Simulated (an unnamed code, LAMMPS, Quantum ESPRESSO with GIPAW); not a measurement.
# 27Al and 17O NMR of a model of aluminate glass, part 2 of 3

LAMMPS, the unnamed code and Quantum ESPRESSO with GIPAW; PBE.

So far: Making the glass; Relaxation by DFT.

## Step 3: Field gradients

Nuclei with spin above ½ feel the field gradient, which sets the width and offset of their lines. It is a ground-state property, so one SCF run gives it.

This step: DFT, PBE, plane waves, PAW, scalar-relativistic, field gradients; PAW set soft_1, on the relaxed atoms.

input.yaml

```yaml
crystal:
  lattice:
    - [6.86624583, -0.20358576, 0.05216988]
    - [-0.20358576, 7.7555424, -0.04763662]
    - [0.05216988, -0.04763662, 7.248085]
  atoms:
    - { symbol: Al, position: [0.63036856, 0.93011026, 0.70960829] }
    - { symbol: Al, position: [0.34139592, 0.468527, 0.07603932] }
[... 18 atom lines left out ...]
    - { symbol: O, position: [0.35244617, 0.249243, 0.99829475] }
    - { symbol: O, position: [0.36568997, 0.44855116, 0.31452629] }
    - { symbol: O, position: [0.55831136, 0.57933955, 0.00696478] }
    - { symbol: O, position: [0.09196219, 0.27063258, 0.71280058] }
    - { symbol: O, position: [0.84817006, 0.73194988, 0.25440718] }
    - { symbol: O, position: [0.11929988, 0.57202333, 0.06281781] }
  symmetry: { detect: false }
kpoints:
  mp_grid: { grid: [2, 2, 2] }
scf:
  occupations: { method: fixed }
hamiltonian:
  xc: pbe
  pseudopotentials: { kind: paw, frozen_core: stored, paw: { folder: soft_1 } }
output:
  forces: true
  stress: true
  efg: { quadrupole_moments_barn: { Al: 0.1466, Ba: 0.236, O: -0.02558 } }
  write_density: true
  write_potential: true
  elf: true
  volumetric_format: npy
```

On the command line:

```bash
$ dft run input.yaml --threads 4 --pin off --max-ram 14336MiB --backend cpu --events-out ev --progress --plain --runs-dir out
```

What it wrote:

```text
[... set-up, SCF cycles and energies left out ...]
--- PAW observables at the nuclei: V_zz in 10²¹ V/m², potentials from the cell's mean, atoms counted from 1 ---
  atom   1  Al V_zz =    +2.823065   η = 0.2789   by run symmetry: not_imposed   C_q = +10.0071 MHz
            electrostatic potential = -1228.871510 V   contact ρ = none
  atom   2  Al V_zz =    -1.626486   η = 0.6018   by run symmetry: not_imposed   C_q = -5.7655 MHz
            electrostatic potential = -1229.851558 V   contact ρ = none
  atom   3  Al V_zz =    -2.403622   η = 0.8445   by run symmetry: not_imposed   C_q = -8.5203 MHz
            electrostatic potential = -1228.605884 V   contact ρ = none
  atom   4  Al V_zz =    -1.416442   η = 0.5892   by run symmetry: not_imposed   C_q = -5.0210 MHz
            electrostatic potential = -1228.017181 V   contact ρ = none
  atom   5  Al V_zz =    +1.152591   η = 0.8224   by run symmetry: not_imposed   C_q = +4.0857 MHz
            electrostatic potential = -1229.517092 V   contact ρ = none
  atom   6  Al V_zz =    +0.917540   η = 0.8410   by run symmetry: not_imposed   C_q = +3.2525 MHz
            electrostatic potential = -1229.589193 V   contact ρ = none
  atom   7  Al V_zz =    +1.704962   η = 0.2112   by run symmetry: not_imposed   C_q = +6.0437 MHz
            electrostatic potential = -1229.464026 V   contact ρ = none
  atom   8  Al V_zz =    +4.868927   η = 0.1580   by run symmetry: not_imposed   C_q = +17.2592 MHz
            electrostatic potential = -1228.931534 V   contact ρ = none
  atom   9  Ba V_zz =   -19.147115   η = 0.9409   by run symmetry: not_imposed   C_q = -109.2621 MHz
            electrostatic potential = -9621.712373 V   contact ρ = none
  atom  10  Ba V_zz =   +22.058328   η = 0.4198   by run symmetry: not_imposed   C_q = +125.8748 MHz
            electrostatic potential = -9622.522788 V   contact ρ = none
  atom  11  Ba V_zz =   -11.287409   η = 0.9788   by run symmetry: not_imposed   C_q = -64.4111 MHz
            electrostatic potential = -9621.798406 V   contact ρ = none
  atom  12  O  V_zz =    -3.722716   η = 0.5221   by run symmetry: not_imposed   C_q = +2.3026 MHz
            electrostatic potential = -622.579784 V   contact ρ = none
  atom  13  O  V_zz =    +5.155515   η = 0.3219   by run symmetry: not_imposed   C_q = -3.1888 MHz
            electrostatic potential = -622.638257 V   contact ρ = none
  atom  14  O  V_zz =    -5.450898   η = 0.8137   by run symmetry: not_imposed   C_q = +3.3715 MHz
            electrostatic potential = -622.373920 V   contact ρ = none
  atom  15  O  V_zz =    -2.976614   η = 0.9043   by run symmetry: not_imposed   C_q = +1.8411 MHz
            electrostatic potential = -621.711382 V   contact ρ = none
  atom  16  O  V_zz =    +5.113148   η = 0.1731   by run symmetry: not_imposed   C_q = -3.1626 MHz
            electrostatic potential = -622.926733 V   contact ρ = none
  atom  17  O  V_zz =    +5.153766   η = 0.3202   by run symmetry: not_imposed   C_q = -3.1877 MHz
            electrostatic potential = -622.510905 V   contact ρ = none
  atom  18  O  V_zz =    +3.980637   η = 0.4264   by run symmetry: not_imposed   C_q = -2.4621 MHz
            electrostatic potential = -622.390852 V   contact ρ = none
  atom  19  O  V_zz =    +4.264562   η = 0.2791   by run symmetry: not_imposed   C_q = -2.6377 MHz
            electrostatic potential = -622.771466 V   contact ρ = none
  atom  20  O  V_zz =    -3.603652   η = 0.5636   by run symmetry: not_imposed   C_q = +2.2289 MHz
            electrostatic potential = -621.728669 V   contact ρ = none
  atom  21  O  V_zz =    -2.836872   η = 0.8899   by run symmetry: not_imposed   C_q = +1.7547 MHz
            electrostatic potential = -622.664583 V   contact ρ = none
  atom  22  O  V_zz =    +3.286469   η = 0.4134   by run symmetry: not_imposed   C_q = -2.0328 MHz
            electrostatic potential = -623.026512 V   contact ρ = none
  atom  23  O  V_zz =    -3.044053   η = 0.6890   by run symmetry: not_imposed   C_q = +1.8828 MHz
            electrostatic potential = -623.070623 V   contact ρ = none
  atom  24  O  V_zz =    -1.616487   η = 0.8162   by run symmetry: not_imposed   C_q = +0.9998 MHz
            electrostatic potential = -622.799579 V   contact ρ = none
  atom  25  O  V_zz =    +5.082365   η = 0.7081   by run symmetry: not_imposed   C_q = -3.1436 MHz
            electrostatic potential = -623.183921 V   contact ρ = none
  atom  26  O  V_zz =    +2.678118   η = 0.4110   by run symmetry: not_imposed   C_q = -1.6565 MHz
            electrostatic potential = -622.624458 V   contact ρ = none
--- Band table (eV; the first three rows and the last of 8) ---
[...]
```

Wall time 7.8 s (4 threads of Arm Neoverse V2, shared host); peak memory 1.2 GiB.

The largest coupling is 125.9 MHz, on Ba10 (Ba[7]).

## Step 4: The SCF step for GIPAW

The magnetic response is built on the occupied wave functions of its own program, converged tightly since errors pass straight into the currents.

A patched development version of Quantum ESPRESSO. The PAW files were made with ld1.x from the pslibrary 1.0.0 recipes, with GIPAW reconstruction switched on.

scf.in

```
&control
  calculation = 'scf'
  prefix = 'x'
  outdir = './tmp/'
  pseudo_dir = './'
/
&system
  ibrav = 0
  nat = 26
  ntyp = 3
  ecutwfc = 50
  ecutrho = 330
  nbnd = 72
  nosym = .true.
/
&electrons
  conv_thr = 1.0d-09
  mixing_beta = 0.7
  electron_maxstep = 100
/
ATOMIC_SPECIES
  Al 26.982 Al.pbe-n-kjpaw_psl.1.0.0-gipaw.UPF
  Ba 137.327 Ba.pbe-spn-kjpaw_psl.1.0.0-gipaw.UPF
  O 15.999 O.pbe-n-kjpaw_psl.1.0.0-gipaw.UPF
CELL_PARAMETERS angstrom
  6.86624583 -0.20358576 0.05216988
  -0.20358576 7.75554240 -0.04763662
  0.05216988 -0.04763662 7.24808500
ATOMIC_POSITIONS crystal
  Al 0.63036856 0.93011026 0.70960829
  Al 0.34139592 0.46852700 0.07603932
  Al 0.01619187 0.57330274 0.29687629
  Al 0.31307553 0.88218173 0.47256526
  Al 0.99634058 0.18134820 0.50672305
  Al 0.33481068 0.23155519 0.75758902
  Al 0.63868230 0.76843796 0.12758215
  Al 0.39163189 0.55261052 0.52547892
  Ba 0.83632097 0.51599551 0.76756221
  Ba 0.58545197 0.20190412 0.29067691
  Ba 0.11673692 0.94006803 1.04992942
  O 0.49119771 0.38542649 0.64936443
  O 0.44813920 0.87274119 0.25149857
  O 0.53370981 0.74061690 0.58938207
  O 0.38611018 0.01384780 0.68971584
  O 0.77643116 0.06666387 0.56909353
  O 0.92384613 0.36752892 0.37938708
  O 0.72501302 0.90329000 0.93334271
  O 0.15872919 0.04573234 0.39185670
  O 0.16590579 0.67445973 0.49772883
  O 0.35244617 0.24924300 0.99829475
  O 0.36568997 0.44855116 0.31452629
  O 0.55831136 0.57933955 0.00696478
  O 0.09196219 0.27063258 0.71280058
  O 0.84817006 0.73194988 0.25440718
  O 0.11929988 0.57202333 0.06281781
K_POINTS automatic
  2 2 2 1 1 1
```

On the command line:

```bash
$ mpirun -np 4 pw.x -nk 2 -in scf.in > scf.out
```

What it wrote:

```text
[...]
as large as its charge; the limit is 4.5
     Functions over the limit replaced by smooth ones with the moment of the charge, as mend_augmentation asks: 4
     This moves results (see INPUT_PW). Waves and levels in the save fit builds from 8.0dev_s219 on

     bravais-lattice index     =            0
     lattice parameter (alat)  =      12.9814  a.u.
     unit-cell volume          =    2602.3941 (a.u.)^3
     number of atoms/cell      =           26
     number of atomic types    =            3
     number of electrons       =       144.00
     number of Kohn-Sham states=           72
     kinetic-energy cutoff     =      50.0000  Ry
     charge density cutoff     =     330.0000  Ry
     scf convergence threshold =      1.0E-09
     mixing beta               =       0.7000
     number of iterations used =            8  plain     mixing
     Exchange-correlation= SLA-PW-PBX-PBC
                           (   1   4   3   4   0   0   0)
[...]
Al                3.00    26.98200     Al( 1.00)
     Ba               10.00   137.32700     Ba( 1.00)
     O                 6.00    15.99900     O ( 1.00)

     No symmetry found
[...]
number of k points=     4
[...]
Dense  grid:   263447 G-vectors     FFT dimensions: (  75,  90,  80)

     Smooth grid:   124267 G-vectors     FFT dimensions: (  60,  72,  64)

     Check: negative core charge=   -0.000002

     Initial potential from superposition of free atoms

     starting charge     143.9307, renormalised to     144.0000
     Starting wfcs are  107 randomized atomic wfcs

     Self-consistent Calculation

     iteration #  1     ecut=    50.00 Ry     beta= 0.70
     Davidson diagonalization with overlap
     ethr =  1.00E-02,  avg # of iterations =  1.0

     total energy              =   -2247.20390770 Ry
     estimated scf accuracy    <       9.16512254 Ry

     iteration #  2     ecut=    50.00 Ry     beta= 0.70
     Davidson diagonalization with overlap
     ethr =  6.36E-03,  avg # of iterations =  5.8

     total energy              =   -2251.71767553 Ry
     estimated scf accuracy    <       7.53424201 Ry

     iteration #  3     ecut=    50.00 Ry     beta= 0.70
     Davidson diagonalization with overlap
     ethr =  5.23E-03,  avg # of iterations =  2.0

     total energy              =   -2251.34724733 Ry
     estimated scf accuracy    <       1.58612579 Ry

     iteration #  4     ecut=    50.00 Ry     beta= 0.70
     Davidson diagonalization with overlap
     ethr =  1.10E-03,  avg # of iterations =  5.8

     total energy              =   -2253.14905208 Ry
     estimated scf accuracy    <       1.20314468 Ry

     iteration #  5     ecut=    50.00 Ry     beta= 0.70
     Davidson diagonalization with overlap
     ethr =  8.36E-04,  avg # of iterations =  2.0

     total energy              =   -2252.63568775 Ry
     estimated scf accuracy    <       1.06404816 Ry

     iteration #  6     ecut=    50.00 Ry     beta= 0.70
     Davidson diagonalization with overlap
     ethr =  7.39E-04,  avg # of iterations =  2.0

     total energy              =   -2252.66041376 Ry
     estimated scf accuracy    <       0.15343026 Ry

[...]
total energy              =   -2252.88314429 Ry
[...]
iteration # 36     ecut=    50.00 Ry     beta= 0.70
     Davidson diagonalization with overlap
     ethr =  1.56E-12,  avg # of iterations = 12.5

     total energy              =   -2252.88314430 Ry
     estimated scf accuracy    <          5.2E-09 Ry

     iteration # 37     ecut=    50.00 Ry     beta= 0.70
     Davidson diagonalization with overlap
     ethr =  1.56E-12,  avg # of iterations =  2.0

     total energy              =   -2252.88314430 Ry
     estimated scf accuracy    <          2.2E-09 Ry

     iteration # 38     ecut=    50.00 Ry     beta= 0.70
     Davidson diagonalization with overlap
     ethr =  1.55E-12,  avg # of iterations =  3.0

     End of self-consistent calculation
     [one-electron energies left out]

!    total energy              =   -2252.88314430 Ry
     total all-electron energy =    -54960.007599 Ry
     estimated scf accuracy    <          3.1E-10 Ry

     The total energy is the sum of the following terms:
     one-electron contribution =    -244.68599639 Ry
     hartree contribution      =     211.52442029 Ry
     xc contribution           =    -196.01777209 Ry
     ewald contribution        =    -477.68832444 Ry
     one-center paw contrib.   =   -1546.01547167 Ry

     convergence has been achieved in  38 iterations
[...]
JOB DONE.
```

(Continued in part 3 of 3.)

[Banner, clock, file and message-heading lines were taken out of the pw.x and gipaw.x logs.]

[Logs are printed without paths, hosts, clocks, repeated set-up lines and the standing remarks that a program may print on its own settings, such as how far it seeks lower states.]

[Hosts, paths, dates, database ids (printed as entryN), source tags and the programs' standing remarks are cut or masked in the printed files.]

[Where a shifted k mesh is named, it is that of the shielding runs; field gradients and relaxations by the unnamed code can have run on the unshifted mesh.]

[This study's Quantum ESPRESSO runs used a patched development version (8.0dev).]
